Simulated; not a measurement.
# Simulated STM of Ir(110)-(1x3)-O, hollow site

Wanted: filled- and empty-state images of Ir(110)-(1x3)-O, hollow site.

Method: plane-wave DFT, PBE-D3(BJ), built-in PAW, in the first sound run; inputs show where later runs differ.

This is a report of a sequence of runs, with most program output left out.

## 1. The structure

The cell holds 16 atoms: 15 Ir and 1 O. Its edges and angles: a = 11.520 Å, b = 2.715 Å, c = 22.931 Å, α = 90.0°, β = 90.0°, γ = 90.0°. Vacuum lies along c.

## 2. Relaxing the slab

The structure is relaxed first, because levels and dipoles at a surface follow the positions of the outer atoms.

input.yaml reads:

```yaml
crystal:
  lattice:
    - [11.52, 0.0, 0.0]
    - [0.0, 2.7152900398, 0.0]
    - [0.0, 0.0, 22.9305800795]
  atoms:
    - { symbol: Ir, position: [0.0, 0.0, 0.3706840372] }
    - { symbol: Ir, position: [0.33333333, 0.0, 0.3706840372] }
    - { symbol: Ir, position: [0.66666667, 0.0, 0.3706840372] }
    - { symbol: Ir, position: [0.16666667, 0.5, 0.4298907828] }
    - { symbol: Ir, position: [0.5, 0.5, 0.4298907828] }
    - { symbol: Ir, position: [0.83333333, 0.5, 0.4298907828] }
    - { symbol: Ir, position: [0.0, 0.0, 0.4890975283] }
    - { symbol: Ir, position: [0.33333333, 0.0, 0.4890975283] }
    - { symbol: Ir, position: [0.66666667, 0.0, 0.4890975283] }
    - { symbol: Ir, position: [0.16666667, 0.5, 0.5483042739] }
    - { symbol: Ir, position: [0.5, 0.5, 0.5483042739] }
    - { symbol: Ir, position: [0.83333333, 0.5, 0.5483042739] }
    - { symbol: Ir, position: [0.0, 0.0, 0.6075110194] }
    - { symbol: Ir, position: [0.33333333, 0.0, 0.6075110194] }
    - { symbol: Ir, position: [0.66666667, 0.0, 0.6075110194] }
    - { symbol: O, position: [0.1666666667, 0.5, 0.6293159628] }
kpoints:
  mp_grid: { grid: [3, 10, 1] }
hamiltonian:
  xc: pbe
  dispersion: d3bj
scf:
  occupations: { method: fermi_dirac, width: 0.1 }
  convergence: { dr2_threshold: 1.0e-08 }
efield:
  axis: 3
  dipole_correction: true
  ramp_position: 0.97
  ramp_width: 0.06
relax:
  f_tol: 0.015
  max_steps: 90
  constraints: [{ sites: [0, 1, 2, 3, 4, 5] }]
output:
  write_potential: true
  write_density: true
  volumetric_format: npy
```

Command:

```
dft run input.yaml --threads 4 --pin off --max-ram 12288MiB --backend cpu --events-out ev --progress --plain --runs-dir out
```

Run time: 4.8 min. Hardware: 4 threads of Arm Neoverse V1, shared host; peak memory 2.6 GiB; 18 min of CPU time.

This run has no spin polarisation although its electron count is odd.

Relaxation path:

```csv
step,energy less that of the first step (eV),largest force component (eV/Å)
1,0.0000,3.2574
2,-0.6189,1.1777
3,-0.7049,0.4909
4,-0.7107,0.1829
5,-0.7155,0.0174
6,-0.7156,0.0049
```

Forces are held to the 4 operations that the run works with; a distortion that breaks them can't arise in this run.

The atoms that moved most (Å):

```csv
atom,dx,dy,dz,length
Ir15,0.000,0.000,-0.155,0.155
Ir13,0.005,0.000,-0.138,0.138
Ir14,-0.005,0.000,-0.138,0.138
Ir12,0.028,0.000,0.108,0.112
Ir11,-0.028,0.000,0.108,0.112
Ir8,0.003,0.000,-0.089,0.090
Ir7,-0.003,0.000,-0.089,0.090
O16,0.000,0.000,0.086,0.086
```

This step gave:

- energy at zero smearing: -179591.2201 eV
- work function, upper face: 5.073 eV
- work function, lower face: 4.797 eV
- dipole along the normal: -0.04770 e·Å
- step between the vacuum levels: 0.2759 eV

The relaxation took 6 steps and lowered the energy by 0.72 eV; the largest force on the free atoms ends at 0.0049 eV/Å.

The work function of the upper face is 5.07 eV.

## 3. Band densities for the images

This step: plane-wave DFT, PBE-D3(BJ), built-in PAW; Tersoff-Hamann images.

In the Tersoff-Hamann model the current follows the density of the states between the Fermi level and the bias, at the tip's place. That density is a faint tail, so the mesh is dense, empty bands are added and converged tightly, and narrow windows give the spectrum.

input.yaml reads:

```yaml
crystal:
  lattice:
    - [11.52, 0.0, 0.0]
    - [0.0, 2.7152900398, 0.0]
    - [0.0, 0.0, 22.9305800795]
  atoms:
    - { symbol: Ir, position: [1.7e-09, 0.0, 0.3706840372] }
    - { symbol: Ir, position: [0.3333333317, 0.0, 0.3706840372] }
    - { symbol: Ir, position: [0.6666666667, 0.0, 0.3706840372] }
    - { symbol: Ir, position: [0.1666666667, 0.5, 0.4298907828] }
    - { symbol: Ir, position: [0.5000000017, 0.5, 0.4298907828] }
    - { symbol: Ir, position: [0.8333333317, 0.5, 0.4298907828] }
    - { symbol: Ir, position: [-0.0002818381, 0.0, 0.4851962539] }
    - { symbol: Ir, position: [0.3336151714, 0.0, 0.4851962539] }
    - { symbol: Ir, position: [0.6666666667, 0.0, 0.4864349109] }
    - { symbol: Ir, position: [0.1666666667, 0.5, 0.5461677697] }
    - { symbol: Ir, position: [0.4976099727, 0.5, 0.5530355606] }
    - { symbol: Ir, position: [0.8357233606, 0.5, 0.5530355606] }
    - { symbol: Ir, position: [0.0003987835, 0.0, 0.6014963509] }
    - { symbol: Ir, position: [0.3329345499, 0.0, 0.6014963509] }
    - { symbol: Ir, position: [0.6666666667, 0.0, 0.6007433361] }
    - { symbol: O, position: [0.1666666667, 0.5, 0.6330699188] }
kpoints:
  mp_grid: { grid: [6, 22, 1] }
hamiltonian:
  xc: pbe
  dispersion: d3bj
scf:
  occupations: { method: fermi_dirac, width: 0.05 }
  convergence: { dr2_threshold: 1.0e-09 }
  n_extra_bands: 31
efield:
  axis: 3
  dipole_correction: true
  ramp_position: 0.97
  ramp_width: 0.06
output:
  band_densities:
    - { e_range: [-0.05, 0] }
    - { e_range: [-0.4, 0] }
    - { e_range: [-1.2, 0] }
    - { e_range: [0, 0.05] }
    - { e_range: [0, 0.4] }
    - { e_range: [0, 1.2] }
    - { e_range: [-2.0, -1.8] }
    - { e_range: [-1.8, -1.6] }
    - { e_range: [-1.6, -1.4] }
    - { e_range: [-1.4, -1.2] }
    - { e_range: [-1.2, -1.0] }
    - { e_range: [-1.0, -0.8] }
    - { e_range: [-0.8, -0.6] }
    - { e_range: [-0.6, -0.4] }
    - { e_range: [-0.4, -0.2] }
    - { e_range: [-0.2, 0.0] }
    - { e_range: [0.0, 0.2] }
    - { e_range: [0.2, 0.4] }
    - { e_range: [0.4, 0.6] }
    - { e_range: [0.6, 0.8] }
    - { e_range: [0.8, 1.0] }
    - { e_range: [1.0, 1.2] }
    - { e_range: [1.2, 1.4] }
    - { e_range: [1.4, 1.6] }
    - { e_range: [1.6, 1.8] }
    - { e_range: [1.8, 2.0] }
  band_residual_tolerance: 0.0001
  dos: { projected: true, e_range: [-5, 4] }
  write_potential: true
  write_density: true
  volumetric_format: npy
```

It took 8.2 min on 4 threads; peak memory 6.4 GiB.

This step gave:

```yaml
energy_at_zero_smearing: -179591.1982 eV
work_function_upper_face: 5.055 eV
work_function_lower_face: 4.769 eV
dipole_along_the_normal: -0.04945 e·Å
decay_constant_at_minus_0p05_v: 1.238 Å⁻¹
decay_constant_at_minus_0p4_v: 1.255 Å⁻¹
decay_constant_at_minus_1p2_v: 1.282 Å⁻¹
decay_constant_at_plus_0p05_v: 1.192 Å⁻¹
decay_constant_at_plus_0p4_v: 1.171 Å⁻¹
decay_constant_at_plus_1p2_v: 1.162 Å⁻¹
step_between_the_vacuum_levels: 0.2861 eV
```

Tip height over the top atom over a1 and a2. Constant current at the density 1.085e-06 e/Å^3, sample bias +0.05 V.

Ten even steps from '0' (3.21 Å) to '9' (3.66 Å):
```
763100146777655789998655677
763100146777655789998655677
763100146777655789998655677
763100146777655789998655677
753100146777655789998655677
753100146777655789998655677
753100146777655789998655677
753100146777555789997655677
753100146776555789997655677
753100146776555789997655677
753100146776555789997655677
753100146777555789997655677
753100146777655789998655677
753100146777655789998655677
753100146777655789998655677
763100146777655789998655677
763100146777655789998655677
763100146777655789998655677
763100146777655789998655677
764100146777655789998655677
```
Columns: a1 from 0 to 0.975; rows upwards: a2 from 0 to 0.95.

Tip height over the top atom over a1 and a2. Constant current at the density 3.582e-05 e/Å^3, sample bias +1.2 V.

Ten even steps from '0' (3.35 Å) to '9' (3.68 Å):
```
542100134554323689997532345
542100124554323689997532345
542100124554323689997432345
542100124544223589987432345
432100124443223579986422344
432100123443223579986422344
432000123443223578986422244
432000123443223578986421234
432000123443213578986421234
432000123443213578986421234
432000123443213578986421234
432000123443223578986421234
432000123443223578986422244
432100123443223579986422344
432100124443223579986422344
542100124544223589987432345
542100124554323689997432345
542100124554323689997532345
542100134554323689997532345
542100134554323689997532345
```
Columns: a1 from 0 to 0.975; rows upwards: a2 from 0 to 0.95.

Tip height over the top atom over a1 and a2. Constant current at the density 5.097e-06 e/Å^3, sample bias -0.4 V.

Ten even steps from '0' (3.13 Å) to '9' (3.61 Å):
```
985200358999877899998777999
985200358999877889998777899
975200258999877889998777899
975200258999877889998777899
975200258999877789998777899
975200258999877789998777899
975200257999877789998767899
975200257999876789998767899
975200257999876789998767899
975200257999876789998767899
975200257999876789998767899
975200257999876789998767899
975200257999877789998767899
975200258999877789998777899
975200258999877789998777899
975200258999877889998777899
975200258999877889998777899
985200358999877889998777899
985200358999877899998777999
985200358999877899998777999
```
Columns: a1 from 0 to 0.975; rows upwards: a2 from 0 to 0.95.

Tip height over the top atom over a1 and a2. Constant current at the density 1.052e-05 e/Å^3, sample bias -1.2 V.

Ten even steps from '0' (3.16 Å) to '9' (3.60 Å):
```
975200258999877899998777899
975200258999877899998777899
975200258999877899998777899
975200257999877799998777899
975200257999877789998767899
975200257999876789998767899
975200257999766789998767899
875200257998766789998767899
875200257998766789998767899
874200257998766789998767899
875200257998766789998767899
875200257998766789998767899
975200257999766789998767899
975200257999876789998767899
975200257999877789998767899
975200257999877799998777899
975200258999877899998777899
975200258999877899998777899
975200258999877899998777899
975200258999877899998777899
```
Columns: a1 from 0 to 0.975; rows upwards: a2 from 0 to 0.95.

Density over a1 and a2. Constant height 3.5 Å over the top atom, sample bias -0.05 V.

Values in units of 1e-6 e/Å³, 12 rows by 16 columns, each cell a mean:
```
0.8 0.5 0.4 0.4 0.6 0.8 0.8 0.8 0.9 1.2 1.4 1.4 1.1 0.8 0.8 0.8
0.7 0.5 0.4 0.4 0.6 0.8 0.8 0.8 0.9 1.2 1.4 1.4 1.1 0.8 0.8 0.8
0.7 0.5 0.4 0.4 0.6 0.8 0.8 0.8 0.9 1.2 1.4 1.4 1.1 0.8 0.8 0.8
0.7 0.5 0.4 0.4 0.6 0.7 0.8 0.8 0.9 1.2 1.4 1.3 1.1 0.8 0.8 0.8
0.7 0.5 0.4 0.4 0.5 0.7 0.8 0.8 0.9 1.1 1.4 1.3 1.1 0.8 0.8 0.8
0.7 0.5 0.4 0.4 0.5 0.7 0.8 0.8 0.9 1.1 1.4 1.3 1.0 0.8 0.8 0.8
0.7 0.5 0.4 0.4 0.5 0.7 0.8 0.8 0.9 1.1 1.4 1.3 1.0 0.8 0.8 0.8
0.7 0.5 0.4 0.4 0.6 0.7 0.8 0.8 0.9 1.2 1.4 1.3 1.1 0.8 0.8 0.8
0.7 0.5 0.4 0.4 0.6 0.8 0.8 0.8 0.9 1.2 1.4 1.3 1.1 0.8 0.8 0.8
0.7 0.5 0.4 0.4 0.6 0.8 0.8 0.8 0.9 1.2 1.4 1.4 1.1 0.8 0.8 0.8
0.7 0.5 0.4 0.4 0.6 0.8 0.8 0.8 0.9 1.2 1.4 1.4 1.1 0.8 0.8 0.8
0.8 0.5 0.4 0.4 0.6 0.8 0.8 0.8 0.9 1.2 1.4 1.4 1.1 0.8 0.8 0.8
```
Columns: a1 from 0 to 0.975; rows upwards: a2 from 0 to 0.95.

Local density of states 4 A over the top atom against energy, zero at the Fermi level; values in e/(Å³ eV):

```csv
energy (eV),mean over the cell,over O (atom 16),over Ir (atom 13)
-1.90,6.9e-7,2.4e-7,6.0e-7
-1.70,7.6e-7,3.2e-7,7.5e-7
-1.50,1.7e-6,4.2e-7,1.6e-6
-1.30,1.6e-6,6.0e-7,2.0e-6
-1.10,1.1e-6,3.4e-7,1.2e-6
-0.90,2.5e-6,1.0e-6,2.7e-6
-0.70,2.0e-6,1.4e-6,2.2e-6
-0.50,1.7e-6,9.2e-7,2.4e-6
-0.30,1.8e-6,1.2e-6,3.1e-6
-0.10,5.4e-6,2.2e-6,5.5e-6
-0.03,4.8e-6,2.2e-6,4.4e-6
0.03,6.6e-6,3.6e-6,7.0e-6
0.10,1.3e-5,2.8e-6,9.8e-6
0.30,9.6e-6,3.4e-6,8.6e-6
0.50,1.1e-5,9.1e-6,1.3e-5
0.70,7.4e-6,5.6e-6,8.8e-6
0.90,6.4e-6,8.6e-6,6.9e-6
1.10,8.4e-6,1.3e-5,1.0e-5
1.30,7.4e-6,1.4e-5,1.0e-5
1.50,7.6e-6,1.2e-5,9.5e-6
1.70,8.9e-6,1.6e-5,1.4e-5
1.90,1.1e-5,1.6e-5,1.4e-5
```

States from -0.05 to 0 eV. Planar mean of the window's density against height over the top atom:

```csv
height over the top atom (Å),planar mean of the window's density (e/Å³)
1.50,1.0e-4
1.75,5.6e-5
2.00,3.1e-5
2.25,1.7e-5
2.50,9.5e-6
2.75,5.2e-6
3.00,2.8e-6
3.25,1.5e-6
3.50,8.3e-7
3.75,4.5e-7
4.00,2.4e-7
4.25,1.3e-7
4.50,6.9e-8
4.75,3.7e-8
5.00,2.0e-8
5.25,1.1e-8
5.50,5.8e-9
5.75,3.1e-9
6.00,1.7e-9
6.25,9.1e-10
6.50,5.0e-10
6.75,2.8e-10
```

Projected DOS per atom over height of the atomic layer and energy from the Fermi level. Layers: Ir3 Ir3 Ir3 Ir3 Ir3 O from below.

Ten even steps from '0' (0.09 states/eV) to '9' (2.11 states/eV), each cell a mean:
```
000000
000000
000000
010000
010000
010100
122321
667562
757571
854571
642460
743451
855451
734361
934381
633352
654563
867573
676562
655563
353552
575653
```
Columns: height of the atomic layer (Å) from 8.5 to 14.5 (not evenly spaced); rows upwards: energy from the Fermi level (eV) from -4.97 to 3.92.

Band density in the ca plane at fractional y = 0.500, with atoms of Ir and O within 0.2 Å of it.

Values in units of 1e-2 Å⁻³, 13 rows by 16 columns, each cell a mean:
```
0.0 0.1 0.1 0.2 0.1 0.1 0.2 0.1 0.1 0.0 0.0 0.0 0.0 0.0 0.0 0.0
0.0 0.1 0.1 1.4 1.1 0.2 1.5 0.7 0.0 0.0 0.0 0.0 0.0 0.0 0.0 0.0
0.0 0.0 0.1 1.6 1.3 0.2 1.6 0.8 0.1 0.0 0.0 0.0 0.0 0.0 0.0 0.0
0.0 0.1 0.1 0.2 0.2 0.1 0.2 0.1 0.1 0.0 0.0 0.0 0.0 0.0 0.0 0.0
0.0 0.1 0.2 0.1 0.1 0.1 0.1 0.1 0.1 0.1 0.0 0.0 0.0 0.0 0.0 0.0
0.0 0.1 0.1 0.9 0.8 0.1 0.9 0.4 0.1 0.0 0.0 0.0 0.0 0.0 0.0 0.0
0.0 0.0 0.1 1.8 1.5 0.3 1.8 1.0 0.1 0.0 0.0 0.0 0.0 0.0 0.0 0.0
0.0 0.1 0.1 0.7 0.4 0.1 0.7 0.2 0.1 0.0 0.0 0.0 0.0 0.0 0.0 0.0
0.0 0.1 0.1 0.1 0.1 0.1 0.0 0.1 0.1 0.0 0.0 0.0 0.0 0.0 0.0 0.0
0.0 0.1 0.1 0.3 0.3 0.1 0.5 0.1 0.1 0.0 0.0 0.0 0.0 0.0 0.0 0.0
0.0 0.0 0.1 1.4 1.2 0.2 1.5 0.3 0.8 0.1 0.0 0.0 0.0 0.0 0.0 0.0
0.0 0.1 0.1 0.8 0.6 0.2 1.1 0.2 0.3 0.0 0.0 0.0 0.0 0.0 0.0 0.0
0.0 0.1 0.1 0.1 0.1 0.1 0.1 0.1 0.1 0.0 0.0 0.0 0.0 0.0 0.0 0.0
```
Columns run along c (16.0 Å, from fractional 0.27 to 0.97 of the cell), rows up along a (11.5 Å). Atoms in or near the plane, at fractional coordinates: Ir at (0.43, 0.17), Ir at (0.43, 0.50), Ir at (0.43, 0.83), Ir at (0.55, 0.17), Ir at (0.55, 0.50), Ir at (0.55, 0.84), O at (0.63, 0.17).

Band density in the ca plane at fractional y = 0.500, with atoms of Ir and O within 0.2 Å of it.

Ten steps, logarithmic in the rise over the least value, from '0' (0.00 Å⁻³) to '9' (0.20 Å⁻³), each cell a mean:
```
01233333222222222222333332100000000000000000
01123333346642223565323332100000000000000000
00122234579964246798653211000000000000000000
00011125899997369999974110000000000000000000
00111225789986358898863211000000000000000000
00122333468853235786433321100000000000000000
01233443335432233443233332100000000000000000
01234444322233322112333332100000000000000000
01234444322223322222333332100000000000000000
01123433356642234564333332100000000000000000
00112234579964236797643221000000000000000000
00011125899997369999974210000000000000000000
00111225789986358999863110000000000000000000
00123333468853235787533221100000000000000000
01223433234432223443223332100000000000000000
01233333321122221112333332100000000000000000
01223333222222222212333321100000000000000000
01123332245532134554222221000000000000000000
00122223468853247887424652000000000000000000
00111224688885347887437873100000000000000000
00112223678874247887436863100000000000000000
00122333367752136776313431000000000000000000
01123332234432223332333221000000000000000000
01223333321122222112333332100000000000000000
```
Columns run along c (16.0 Å, from fractional 0.27 to 0.97 of the cell), rows up along a (11.5 Å). Atoms in or near the plane, at fractional coordinates: Ir at (0.43, 0.17), Ir at (0.43, 0.50), Ir at (0.43, 0.83), Ir at (0.55, 0.17), Ir at (0.55, 0.50), Ir at (0.55, 0.84), O at (0.63, 0.17).

Band density in the ca plane at fractional y = 0.500, with atoms of Ir and O within 0.2 Å of it.

Ten steps, logarithmic in the rise over the least value, from '0' (0.00 Å⁻³) to '9' (0.45 Å⁻³), each cell a mean:
```
01234554432233333222334432100000000000000000
01123444456643234565333332100000000000000000
00122345679974246898653221000000000000000000
00112246899997469999974211000000000000000000
00112235899986358899864321000000000000000000
00123344578853235787543321100000000000000000
01234444445533333443333332100000000000000000
01234555432233443223444332100000000000000000
01234554433333333223344332100000000000000000
01233444456643234565333332100000000000000000
00122335679964246898654321000000000000000000
00112246899997469999974211000000000000000000
00112245789986358999864211000000000000000000
00123344579853235797543321100000000000000000
01234444344433333443333332100000000000000000
01234554432233332112444432100000000000000000
01234554432233332223444322100000000000000000
01233444456642234554322221000000000000000000
00122334579863247887425652100000000000000000
00112234789986457897447974100000000000000000
00112234689985357897437873100000000000000000
00123344568853246776323442000000000000000000
01234444344432233333333221100000000000000000
01234554432233332113444332100000000000000000
```
Columns run along c (16.0 Å, from fractional 0.27 to 0.97 of the cell), rows up along a (11.5 Å). Atoms in or near the plane, at fractional coordinates: Ir at (0.43, 0.17), Ir at (0.43, 0.50), Ir at (0.43, 0.83), Ir at (0.55, 0.17), Ir at (0.55, 0.50), Ir at (0.55, 0.84), O at (0.63, 0.17).

By hand: a state at energy E under a flat barrier decays with κ = 0.512 √(barrier in eV) Å⁻¹. For the window at +0.05 V the mean barrier is 5.06 − (+0.03) = 5.03 eV, so κ = 1.15 Å⁻¹ for states at the zone centre; the fit gives 1.19 Å⁻¹. It is larger, as for states with momentum along the surface, which decay faster.

Over the biases and setpoints the corrugation runs from 0.34 to 0.89 Å.

(Continued in part 2 of 2.)

[Logs are printed without paths, hosts, clocks, repeated set-up lines and the standing remarks that a program may print on its own settings, such as how far it seeks lower states.]

[Hosts, paths, dates, database ids (printed as entryN), source tags and the programs' standing remarks are cut or masked in the printed files.]
